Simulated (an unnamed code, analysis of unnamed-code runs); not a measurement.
# electron on Ti: energy with the carrier kept on the first site against fraction of the hop, fitted and tested on a withheld row

System: electron on Ti, 32 Ti and 64 O in the cell. Cell as run: a = 10.904, b = 10.904, c = 12.987 Å, angles 53.4, 53.4, 73.1°, 96 atoms. From the study “TiO2 (P4_2/mnm): a line between two Ti sites for an added electron”.

Method: energies of the points on the straight line between the two relaxed structures, PBEsol+U (Ti d 5.0 eV); PAW set soft_1 (analysis of the unnamed code runs 0.2.0). Settings shared by all rows: cutoff 420 eV, 1×1×1 k-mesh, smearing width 0.01 eV. The cell carries charge −1 in a uniform background. A straight line need not be the lowest path, so the true barrier at this U can be lower, or higher if the ends can still break their symmetry; the top can also fall between the computed points, which would raise it. Limits: sampling at the zone centre alone can move energies of charged and open-shell states by tenths of an eV or more in cells of this size; gap and trapping depend on the U chosen (Ti d 5.0 eV).

Atoms on the straight line between the two relaxed structures; the second site's minimum lies at 0.000 eV.

The table, with one value held back:

```csv
fraction of the hop,energy with the carrier kept on the first site (eV)
0,0.0000
0.125,0.0180
0.25,0.0723
0.375,0.1623
0.5,?
0.625,0.4464
```

**Question.** What energy with the carrier kept on the first site should the row at fraction of the hop = 0.5 hold? Fit a suitable law to the other rows.

**Law.** A carrier kept on its first site sees a nearly harmonic surface as the atoms move towards the structure of the second site, so its energy rises as λ x² from the minimum, with a cubic term for anharmonicity. In symbols, E = c2 x² + c3 x³, with energy with the carrier kept on the first site in eV.

**Fit.** Least squares on 4 rows gives c2 = 1.16906 and c3 = -0.041973.

| fraction of the hop | computed | fit | computed − fit |
| --- | --- | --- | --- |
| 0.125 | 0.0180 | 0.01818 | -0.00018 |
| 0.25 | 0.0723 | 0.07241 | -0.00011 |
| 0.375 | 0.1623 | 0.16219 | 0.00011 |
| 0.625 | 0.4464 | 0.44642 | -0.00002 |

Carried on to x = 1 the fit gives c2 + c3 = 1.13 eV, an estimate of the reorganisation energy beyond the rows computed; at x = 1/2 it gives 0.287 eV.

**Prediction.** At fraction of the hop = 0.5 the law predicts 0.28702 eV. The computed value is 0.2874 eV, 0.00038 above the prediction (0.1 % of it). The row lies between fitted rows, so this is an interpolation. The miss is 3.1 times the rms residual of the fit, 0.00012.

Wall times in the study that this comes from, which may hold more runs than are used here (unnamed code, TiO2, 96 atoms, k-mesh 1×1×1, cutoff 420 eV), all on 1 × NVIDIA GB200 (shared by up to 2 runs) with 32 threads of Arm Neoverse V2, shared host:

| run | level | charge | runs | wall time |
| --- | --- | --- | --- | --- |
| relaxation of atoms | PBEsol+U | 0 | 1 | 5 s |
| relaxation of atoms | PBEsol+U, spin-polarised | -1 | 2 | 9.1 to 9.2 s each |
| SCF, from a saved state | PBEsol+U, spin-polarised | -1 | 10 | 2.4 to 3.2 s each |
| SCF | PBEsol+U, spin-polarised | -1 | 1 | 3 s |

Each time is that of one step. Some steps read the files of earlier runs, which need not all be listed here.

[Logs are printed without paths, hosts, clocks, repeated set-up lines and the standing remarks that a program may print on its own settings, such as how far it seeks lower states.]

[Hosts, paths, dates, database ids (printed as entryN), source tags and the programs' standing remarks are cut or masked in the printed files.]
